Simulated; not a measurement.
## AlGaP2 (zincblende [001] superlattice): converging the G0W0 gap

Aim: see how the G0W0 gap of AlGaP2 (zincblende [001] superlattice) on LDA moves with empty bands and screening cutoff, and what each rung costs.

Program: an electronic-structure code. Level of theory: G0W0 on LDA, plane waves, PAW. Results are calculated unless marked as measured.

**1. Starting point**

The cell holds 24 atoms: 6 Ga, 12 P and 6 Al. Cell: a = 3.830 Å, b = 3.830 Å, c = 32.440 Å, α = 90.0°, β = 90.0°, γ = 90.0°. It derives from GaP. Regions: GaP, 12 atoms (6 Ga and 6 P); AlP, 12 atoms (6 Al and 6 P). The structure's axis is c.

The structure was relaxed with LDA. The runs that relaxed it are not among those shown. The default PAW set here is soft_2. Its files were made with PBE.

**2. 359 empty bands, screening to 48 eV**

G0W0 replaces the xc potential by the self-energy, built once from these orbitals. Only a window of levels is corrected, while the sums run over the empty bands that the input names.

input.yaml

```yaml
crystal:
  lattice:
    - [3.8299841235, 0.0, 0.0]
    - [0.0, 3.8299841235, 0.0]
    - [0.0, 0.0, 32.4397634026]
  atoms:
    - { symbol: Ga, position: [0.0, 0.0, 0.0224343853] }
    - { symbol: P, position: [0.5, 0.0, 0.0637954948] }
    - { symbol: Ga, position: [0.5, 0.5, 0.1051226215] }
    - { symbol: P, position: [0.0, 0.5, 0.1464623437] }
    - { symbol: Ga, position: [0.0, 0.0, 0.1878039004] }
    - { symbol: P, position: [0.5, 0.0, 0.2291456451] }
    - { symbol: Ga, position: [0.5, 0.5, 0.2704873897] }
    - { symbol: P, position: [0.0, 0.5, 0.3118289465] }
    - { symbol: Ga, position: [0.0, 0.0, 0.3531686687] }
    - { symbol: P, position: [0.5, 0.0, 0.3944957954] }
    - { symbol: Ga, position: [0.5, 0.5, 0.4358569048] }
    - { symbol: P, position: [0.0, 0.5, 0.4773690039] }
    - { symbol: Al, position: [0.0, 0.0, 0.5191990442] }
    - { symbol: P, position: [0.5, 0.0, 0.5611632729] }
    - { symbol: Al, position: [0.5, 0.5, 0.6031584752] }
    - { symbol: P, position: [0.0, 0.5, 0.6451568191] }
    - { symbol: Al, position: [0.0, 0.0, 0.6871513693] }
    - { symbol: P, position: [0.5, 0.0, 0.7291456451] }
    - { symbol: Al, position: [0.5, 0.5, 0.7711399209] }
    - { symbol: P, position: [0.0, 0.5, 0.8131344711] }
    - { symbol: Al, position: [0.0, 0.0, 0.855132815] }
    - { symbol: P, position: [0.5, 0.0, 0.8971280172] }
    - { symbol: Al, position: [0.5, 0.5, 0.9390922459] }
    - { symbol: P, position: [0.0, 0.5, 0.9809222863] }
kpoints:
  mp_grid: { grid: [4, 4, 1] }
hamiltonian:
  xc: lda
scf:
  occupations: { method: fixed }
gw:
  n_empty_bands: 359
  ecut_chi: 48
  qp_bands: [v4, c4]
  qp_kpoints: band_edges
  screening: { model: contour_deformation }
```

The run is started by

```console
$ dft run input.yaml --threads 3 --pin off --max-ram 92160MiB --backend cuda --events-out ev --progress --plain --runs-dir out --devices 1 --max-vram 13GiB  # rebuilt from the run's record
```

Numbers of over 12 decimals in the logs are rounded to 6 here.

What it wrote:

```text
GPUs: using 1 of 1 available (devices: 1).
Engine: dft, x86_64-unknown-linux-gnu
Pseudopotentials: kind: paw
Pseudopotential: Ga, paw, valence charge 13, recommended cutoff 420 eV (normal), Ga.paw
Pseudopotential: P, paw, valence charge 5, recommended cutoff 420 eV (normal), P.paw
Pseudopotential: Al, paw, valence charge 3, recommended cutoff 420 eV (normal), Al.paw
Functional definition: SPW92
  exchange = slater_x
  correlation = pw_c
device memory: the entry about to start is reckoned to put 5.4 GiB on a device that reports 50.1 GiB free (of which the cap on the GPU budget leaves the run 13.0 GiB)
GPU FFT provider: cuFFT
GPU libraries: cuBLAS 13.8.2, cuFFT 12.4.0, cuSOLVER 12.3.4
Crystal: 24 atoms, lattice volume = 475.852 Å³
Basis set: ecut = 420 eV, 9269 PW (Γ)
Bands: 102, of which v1, the nominal top of the filled ones, is band 78 counted from 1 (77 counted from 0)
Symmetry: 8 space group operations
Space group: P-4m2 (ITA 115), of the structure as read, at distance tolerance 7.8e-5 Å
k-points: 6 of 16
Non-local potential: Ga, projectors of the file, l = 0: 2, l = 1: 2, l = 2: 3, l = 3: 1
Non-local potential: P, projectors of the file, l = 0: 2, l = 1: 2, l = 2: 2
Non-local potential: Al, projectors of the file, l = 0: 2, l = 1: 2, l = 2: 1
PAW form: soft (Blöchl's): semilocal exchange-correlation on the pseudo side does not see the compensation charge
PAW frozen core: Ga, regenerated for the run's functional, and the local potential with it (the file was generated under x = pbe(κ = 0.804, μ = 0.219515), c = pbe(β = 0.066725))
PAW frozen core: P, regenerated for the run's functional, and the local potential with it (the file was generated under x = pbe(κ = 0.804, μ = 0.219515), c = pbe(β = 0.066725))
PAW frozen core: Al, regenerated for the run's functional, and the local potential with it (the file was generated under x = pbe(κ = 0.804, μ = 0.219515), c = pbe(β = 0.066725))
PAW one-centre angular grid: Ga, 590 points (default); XC on 64 Gauss nodes
PAW one-centre angular grid: P, 110 points (default); XC on 64 Gauss nodes
PAW one-centre angular grid: Al, 110 points (default); XC on 64 Gauss nodes
Initial density: superposition of atomic densities (neutral atoms: chi_scale 0, normalization atom), corrected by the library's trained network
Initial wavefunctions: pseudopotential atomic-orbital guess
GPU buffer pool allocated for 164025 grid points (all kernels)
GPU transforms: local potential and band sums: pruned to the plane-wave sphere, on 25×25×225
Functional: x = slater, c = lda
SCF iter   1: F=—  HF=-34042.359259 eV  |F-HF|=—  |Δ(HF+E_count)|=         —  Δρ=5.31e-3  dr2=1.15e-1  ethr=1.77e-3  ⟨swp⟩=6.3  Hψ=2225  notcnv=0  defer=124
preconditioner: auto → Resta (q_TF=auto, 2.266 Å⁻¹)  ε∞=3.9  [insulator: Δε(μ)=1.136 eV  Ē_g=12.387 eV  n_scr=90 (ndim 8)  ℏωp=21.3 eV  f_vac=0.000  ε∞_Penn≈3.9]
SCF iter   2: F=—  HF=-34042.338081 eV  |F-HF|=—  |Δ(HF+E_count)|=   2.12e-2  Δρ=2.63e-3  dr2=2.65e-2  ethr=7.38e-5  ⟨swp⟩=2.8  Hψ=1039  notcnv=0  defer=132
SCF iter   3: F=—  HF=-34042.331854 eV  |F-HF|=—  |Δ(HF+E_count)|=   6.23e-3  Δρ=4.61e-4  dr2=2.24e-3  ethr=1.70e-5  ⟨swp⟩=2.8  Hψ=779  notcnv=0  defer=132
SCF iter   4: F=—  HF=-34042.331751 eV  |F-HF|=—  |Δ(HF+E_count)|=   1.03e-4  Δρ=1.72e-4  dr2=4.72e-4  ethr=1.44e-6  ⟨swp⟩=3.2  Hψ=971  notcnv=0  defer=132
SCF iter   5: F=—  HF=-34042.331720 eV  |F-HF|=—  |Δ(HF+E_count)|=   3.10e-5  Δρ=5.51e-5  dr2=4.08e-5  ethr=3.02e-7  ⟨swp⟩=2.2  Hψ=642  notcnv=0  defer=132
SCF iter   6: F=—  HF=-34042.331720 eV  |F-HF|=—  |Δ(HF+E_count)|=   1.51e-7  Δρ=2.37e-5  dr2=5.61e-6  ethr=2.61e-8  ⟨swp⟩=2.2  Hψ=1066  notcnv=0  defer=132
SCF iter   7: F=—  HF=-34042.331720 eV  |F-HF|=—  |Δ(HF+E_count)|=   4.04e-7  Δρ=1.06e-5  dr2=6.72e-7  ethr=3.60e-9  ⟨swp⟩=2.3  Hψ=982  notcnv=0  defer=132
SCF iter   8: F=-34042.331720 eV  HF=-34042.331720 eV  |F-HF|=5.17e-9  |Δ(HF+E_count)|=   5.41e-8  Δρ=3.28e-6  dr2=7.02e-8  ethr=6.41e-11  ⟨swp⟩=17.8  Hψ=3768  notcnv=0
SCF 1 converged in 8 iterations: F = -34042.331720 eV  dr2 = 7.02e-8
  greatest PAW one-centre occupation: 0.994 electrons in one spin orbital (limit 2), on the Ga atom at site 10 (counted from 0), in its partial waves of l = 2
device memory: the entry about to start is reckoned to put 6.4 GiB (of the 6.5 GiB reckoned in all, the device holds 0.2 GiB already) on a device that reports 49.8 GiB free (of which the cap on the GPU budget leaves the run 12.8 GiB)
NSCF: frozen V_eff on 6 k-points
the band table was solved once the SCF had ended and its energy, with any forces and stress, was formed, with the checks that follow a solve (2577 applications of the Hamiltonian). They found nothing against the state; the energy, forces and stress were not computed again (output.eigenvalues in the input reference)
device memory: the entry about to start is reckoned to put 7.7 GiB on a device that reports 54.0 GiB free (of which the cap on the GPU budget leaves the run 13.0 GiB)
NSCF: frozen V_eff on 6 k-points
G₀W₀ screening: q 1/6
[... further progress lines ...]
device memory: the entry about to start is reckoned to put 1.5 GiB on a device that reports 49.0 GiB free (of which the cap on the GPU budget leaves the run 13.0 GiB)
NSCF: frozen V_eff on 1 k-points
device memory: the entry about to start is reckoned to put 1.5 GiB on a device that reports 48.4 GiB free (of which the cap on the GPU budget leaves the run 13.0 GiB)
NSCF: frozen V_eff on 1 k-points
device memory: the entry about to start is reckoned to put 1.5 GiB on a device that reports 48.4 GiB free (of which the cap on the GPU budget leaves the run 13.0 GiB)
NSCF: frozen V_eff on 1 k-points
SCF converged after 8 iterations
Free energy (F): -34042.331720 eV
Harris-Foulkes:  -34042.331720 eV  (|F-HF|=5.17e-9)
Internal energy: -34042.331720 eV  (E = F + TS)
E sigma→0 (E₀):  -34042.331720 eV
Fermi energy:    6.239318 eV
--- Per-component energies (eV) ---
  E_band       = -378.152848
  E_kinetic    = 1694.863240
  E_local      = -45679.128115  (includes V_loc(G=0)·N_el)
  E_nonlocal   = 3053.473782
  E_hartree    = 22213.619390
  E_xc         = -1389.507210
  E_vxc        = -1266.191938  (∫ρ·V_xc dr)
  E_paw        = -20619.396498  (= ΣΔE_a)
  E_vpaw       = -2608.436358  (= ΣTr[D̂ρ^β])
  E_aug_tail   = -0.000709  (compensation charges beyond the density's cutoff)
  E_ewald      = 6671.631004
  E_core_change = 12.113396  (= ΣΔE_core)
  E_smearing   = -0.000000  (= −TS)
  E_closure    = 0.000000  (closes the sum)
  Σ components = -34042.331720   (vs F -34042.331720, Δ=0.00e0)
--- Band table (eV; the first three rows and the last of 6) ---
  k-point 0: bands = [... 74 lower, 5.8647, 6.1997, 6.2393, 6.2393, 7.3690, 7.5886, 7.7666, 7.9066, ... 20 higher]
  k-point 1: bands = [... 74 lower, 5.5557, 5.6542, 5.7681, 6.0002, 8.2181, 8.3844, 8.4390, 8.6021, ... 20 higher]
  k-point 2: bands = [... 74 lower, 5.1703, 5.1714, 5.1722, 5.1778, 8.1375, 8.1633, 8.6949, 8.7139, ... 20 higher]
  k-point 5: bands = [... 74 lower, 3.6528, 3.6575, 3.6584, 3.6584, 7.4185, 7.4490, 8.0122, 8.0643, ... 20 higher]
--- G₀W₀: contour deformation, 6 samples at zero and on the imaginary axis and 1 off it, 16 q-points, 359 empty bands' worth ---
  eigenvalues of the whole cell's RPA ε∞ on this k-mesh (on a slab, of 1 + 4πα/V) = 9.3031, 11.8496, 11.8496; static W/v taken at q = 0 is 0.079105
  gw.qp_kpoints: band_edges: 4 of 6 stored k-points solved, in 1 pass; an edge of the gap read off the rows below is read off those points alone
    valence top: of the k-points left out ik 3 came nearest to being solved in a further pass, in band 78 (counted from 1, as in the quasiparticle table): it holds the edge there only if its correction is more favourable than any solved in that band by at least 1.067 eV; those differ by 0.208 eV
    conduction bottom: of the k-points left out ik 4 came nearest to being solved in a further pass, in band 79 (counted from 1, as in the quasiparticle table): it holds the edge there only if its correction is more favourable than any solved in that band by at least 1.099 eV; those differ by 0.440 eV
    ik  band        ε_KS         Σx   Σc(E_QP)       V_xc       Z   E_QP_lin       E_QP  E_QP is
     0    75      5.8647   -16.5880     1.8454   -14.7929  0.7691     5.9150     5.9150  root
     0    76      6.1997   -16.6329     1.4981   -15.2526  0.7743     6.3174     6.3175  root
     0    77      6.2393   -17.0893     1.7365   -15.4375  0.7724     6.3240     6.3241  root
     0    78      6.2393   -17.0893     1.7365   -15.4375  0.7724     6.3240     6.3241  root
     0    79      7.3690    -5.5042    -3.6027    -9.6362  0.7902     7.9012     7.8982  root
     0    80      7.5886    -6.1562    -3.6213   -10.3409  0.7898     8.1554     8.1519  root
     0    81      7.7666    -7.1552    -3.6083   -11.3440  0.7926     8.3507     8.3471  root
     0    82      7.9066    -6.6660    -3.6678   -10.9739  0.7885     8.5513     8.5467  root
     1    75      5.5557   -16.4176     1.7295   -14.7631  0.7700     5.6306     5.6307  root
     1    76      5.6542   -16.1781     1.9915   -14.1999  0.7659     5.6676     5.6676  root
     1    77      5.7681   -16.7174     1.9257   -14.8425  0.7680     5.8189     5.8189  root
     1    78      6.0002   -17.0674     1.8478   -15.2997  0.7705     6.0802     6.0802  root
     1    79      8.2181    -6.0687    -3.7583   -10.4581  0.7868     8.8539     8.8491  root
     1    80      8.3844    -6.5869    -3.7783   -11.0387  0.7861     9.0634     9.0578  root
     1    81      8.4390    -7.1384    -3.7830   -11.5963  0.7872     9.1194     9.1138  root
     1    82      8.6021    -9.1462    -3.6630   -13.7924  0.7837     9.5970     9.5852  root
     2    75      5.1703   -16.2640     1.9378   -14.3556  0.7659     5.1998     5.1998  root
     2    76      5.1714   -16.7677     2.1448   -14.6568  0.7639     5.2052     5.2053  root
     2    77      5.1722   -16.8142     2.1415   -14.7095  0.7641     5.2090     5.2090  root
     2    78      5.1778   -16.2889     1.9333   -14.3856  0.7660     5.2079     5.2079  root
     2    79      8.1375    -9.2166    -3.5521   -13.7184  0.7866     9.0972     9.0872  root
     2    80      8.1633    -9.2129    -3.5526   -13.7101  0.7866     9.1177     9.1079  root
     2    81      8.6949    -9.0957    -3.6945   -13.7322  0.7815     9.6481     9.6369  root
     2    82      8.7139    -9.0459    -3.6936   -13.6785  0.7816     9.6640     9.6528  root
     5    75      3.6528   -15.7784     2.5009   -13.1625  0.7465     3.5376     3.5378  root
     5    76      3.6575   -15.7373     2.5020   -13.1058  0.7464     3.5277     3.5280  root
     5    77      3.6584   -15.7991     2.5116   -13.1647  0.7467     3.5353     3.5355  root
     5    78      3.6584   -15.7991     2.5116   -13.1647  0.7467     3.5353     3.5355  root
     5    79      7.4185    -5.7950    -3.4624    -9.7670  0.7927     7.9307     7.9281  root
     5    80      7.4490    -5.8536    -3.4667    -9.8256  0.7927     7.9568     7.9543  root
     5    81      8.0122    -6.2413    -3.5517   -10.3346  0.7891     8.5572     8.5538  root
     5    82      8.0643    -6.3658    -3.5633   -10.4648  0.7895     8.6031     8.5999  root
```

Elapsed: 25 s, on 1 × NVIDIA H100 80GB HBM3 (shared by 6 runs) with 3 threads of AMD EPYC 7R13 (Zen 3), shared host; peak memory 1.8 GiB.

Numbers from this step:

```yaml
bands_summed: 437
rpa_eps_infinity_on_this_mesh_eigenvalues: 9.303, 11.85, 11.85
plane_waves_in_the_screening_matrix: 329
q_points_in_the_mesh: 16
g0w0_gap_on_the_mesh: 1.574 eV
k_of_the_valence_top: 0, 0, 0
k_of_the_conduction_bottom: 0, 0, 0
starting_gap_on_the_mesh: 1.130 eV
z_at_the_valence_top: 0.7724
z_at_the_conduction_bottom: 0.7902
least_direct_g0w0_gap_on_the_computed_points: 1.574 eV
```

The gap on the mesh goes from 1.13 eV to 1.57 eV, a correction of +0.44 eV. Between the two edge states, bare exchange in place of the xc potential would open the gap by 5.78 eV, and correlation takes back 5.34 eV.

**3. 1420 empty bands, screening to 120 eV**

Bands and screening cutoff are moved together, since each hides the error of the other.

input.yaml, as its differences from that of step 2:

```diff
@@ -37,4 +37,4 @@
 gw:
-  n_empty_bands: 359
-  ecut_chi: 48
+  n_empty_bands: 1420
+  ecut_chi: 120.0
   qp_bands: [v4, c4]
```

What it wrote:

```text
GPUs: using 1 of 1 available (devices: 1).
[...]
GPU FFT provider: cuFFT
GPU libraries: cuBLAS 13.8.2, cuFFT 12.4.0, cuSOLVER 12.3.4
Crystal: 24 atoms, lattice volume = 475.852 Å³
Basis set: ecut = 420 eV, 9269 PW (Γ)
Bands: 102, of which v1, the nominal top of the filled ones, is band 78 counted from 1 (77 counted from 0)
[... 1 set-up line as in the run before ...]
[...]
k-points: 6 of 16
[...]
GPU buffer pool allocated for 164025 grid points (all kernels)
[...]
SCF iter   1: F=—  HF=-34042.359259 eV  |F-HF|=—  |Δ(HF+E_count)|=         —  Δρ=5.31e-3  dr2=1.15e-1  ethr=1.77e-3  ⟨swp⟩=6.3  Hψ=2225  notcnv=0  defer=124
[...]
SCF iter   8: F=-34042.331720 eV  HF=-34042.331720 eV  |F-HF|=5.17e-9  |Δ(HF+E_count)|=   5.41e-8  Δρ=3.28e-6  dr2=7.02e-8  ethr=6.41e-11  ⟨swp⟩=17.8  Hψ=3768  notcnv=0
SCF 1 converged in 8 iterations: F = -34042.331720 eV  dr2 = 7.02e-8
[...]
NSCF: frozen V_eff on 6 k-points
[...]
G₀W₀ screening: q 1/6
[... further progress lines ...]
[...]
SCF converged after 8 iterations
Free energy (F): -34042.331720 eV
[...]
Internal energy: -34042.331720 eV  (E = F + TS)
E sigma→0 (E₀):  -34042.331720 eV
Fermi energy:    6.239318 eV
[...]
--- Band table (eV; the first three rows and the last of 6) ---
  k-point 0: bands = [... 74 lower, 5.8647, 6.1997, 6.2393, 6.2393, 7.3690, 7.5886, 7.7666, 7.9066, ... 20 higher]
  k-point 1: bands = [... 74 lower, 5.5557, 5.6542, 5.7681, 6.0002, 8.2181, 8.3844, 8.4390, 8.6021, ... 20 higher]
  k-point 2: bands = [... 74 lower, 5.1703, 5.1714, 5.1722, 5.1778, 8.1375, 8.1633, 8.6949, 8.7139, ... 20 higher]
  k-point 5: bands = [... 74 lower, 3.6528, 3.6575, 3.6584, 3.6584, 7.4185, 7.4490, 8.0122, 8.0643, ... 20 higher]
[...]
bands read: the sum over 1498 bands ends inside a degenerate multiplet in 1 slot, whose members it reads at an even weight; the widest, k=0: bands 1498 to 1499 (counted from 1) at 1/2 each
[...]
0    75      5.8647   -16.5880     1.3752   -14.7929  0.7629     5.4429     5.4448  root
     0    76      6.1997   -16.6329     1.0131   -15.2526  0.7675     5.8313     5.8325  root
     0    77      6.2393   -17.0893     1.2580   -15.4375  0.7659     5.8441     5.8455  root
     0    78      6.2393   -17.0893     1.2580   -15.4375  0.7659     5.8441     5.8455  root
     0    79      7.3690    -5.5042    -3.8407    -9.6362  0.7881     7.6611     7.6602  root
     0    80      7.5886    -6.1562    -3.8793   -10.3409  0.7877     7.8949     7.8939  root
     0    81      7.7666    -7.1552    -3.8894   -11.3440  0.7906     8.0669     8.0660  root
     0    82      7.9066    -6.6660    -3.9601   -10.9739  0.7862     8.2557     8.2544  root
[...]
5    79      7.4185    -5.7950    -3.7069    -9.7670  0.7906     7.6843     7.6837  root
     5    80      7.4490    -5.8536    -3.7081    -9.8256  0.7906     7.7136     7.7129  root
     5    81      8.0122    -6.2413    -3.8253   -10.3346  0.7866     8.2809     8.2802  root
     5    82      8.0643    -6.3658    -3.8316   -10.4648  0.7871     8.3324     8.3316  root
```

Elapsed: 1.9 min, on 1 × NVIDIA H100 80GB HBM3 (shared by 6 runs) with 3 threads; peak memory 5 GiB.

This step gave:

- bands summed: 1498
- RPA ε∞ on this mesh (eigenvalues): 9.133, 11.63, 11.63
- plane waves in the screening matrix: 1445
- q-points in the mesh: 16
- G0W0 gap on the mesh: 1.815 eV
- k of the valence top: 0, 0, 0
- k of the conduction bottom: 0, 0, 0
- starting gap on the mesh: 1.130 eV
- Z at the valence top: 0.7659
- Z at the conduction bottom: 0.7881
- least direct G0W0 gap on the computed points: 1.815 eV

Against the run with 4×4×1 mesh, 359 empty bands, screening to 48 eV, the gap moves by +0.24 eV.

**4. Side by side**

Times are wall times on 1 × NVIDIA H100 80GB HBM3 (shared by 6 runs) with 3 threads of AMD EPYC 7R13 (Zen 3), shared host, good to a factor of about two.

| mesh | files | frequency | bands summed | cutoff (eV) | start (eV) | G0W0 (eV) | time | host memory (GiB) |
| --- | --- | --- | --- | --- | --- | --- | --- | --- |
| 4×4×1 | default PAW | contour deformation | 437 | 48 | 1.130 | 1.574 | 25 s | 1.8 |
| 4×4×1 | default PAW | contour deformation | 1498 | 120 | 1.130 | 1.815 | 1.9 min | 5.0 |

How the two edges are built up, in eV (the quasiparticle level is the starting level plus Σx plus Σc less Vxc):

| run | edge | start | Σx | Σc | Vxc | Z | QP |
| --- | --- | --- | --- | --- | --- | --- | --- |
| 437 bands | valence top | 6.24 | -17.09 | 1.74 | -15.44 | 0.77 | 6.32 |
| 437 bands | conduction bottom | 7.37 | -5.50 | -3.60 | -9.64 | 0.79 | 7.90 |
| 1498 bands | valence top | 6.24 | -17.09 | 1.26 | -15.44 | 0.77 | 5.85 |
| 1498 bands | conduction bottom | 7.37 | -5.50 | -3.84 | -9.64 | 0.79 | 7.66 |

**5. Outcome**

| Item | Value |
| --- | --- |
| 437 bands, 48 eV | 1.574 eV |
| 1498 bands, 120 eV | 1.815 eV |
| estimated limit in bands and cutoff | 1.91 eV |
| mesh and start | 4×4×1, LDA |

What this shows: A line in one over the bands through the two rungs gives 1.91 eV, +0.10 eV from the top rung; with two points alone it is an unchecked estimate. The rungs stand 0.34 eV (437 bands) and 0.10 eV (1498 bands) from it. From 437 to 1498 bands the gap moves by +0.24 eV while the time grows 4.6-fold. Σc changes by −0.48 eV at the valence top and −0.24 eV at the conduction bottom, so the valence edge carries most of the change. The 4×4×1 mesh is coarse for this cell (its supercell is 15 Å along the shortest edge). The RPA ε∞ on it, from the LDA start, is 9.13 and 11.63; such meshes misread the long-range screening, most where the gap is narrow. The many-body steps are scalar-relativistic: spin-orbit coupling is not in them.

[Paths, hosts, dates, memory and timing lines, banners, echoed tables and standing remarks are left out of the program output.]

[Logs are printed without paths, hosts, clocks, repeated set-up lines and the standing remarks that a program may print on its own settings, such as how far it seeks lower states.]

[Runs of the session that timed out or met a known fault of the program may be left out.]

[Cells called generated may have been cut or substituted from an entry of the Crystallography Open Database or the Materials Project.]

[Hosts, paths, dates, database ids (printed as entryN), source tags and the programs' standing remarks are cut or masked in the printed files.]
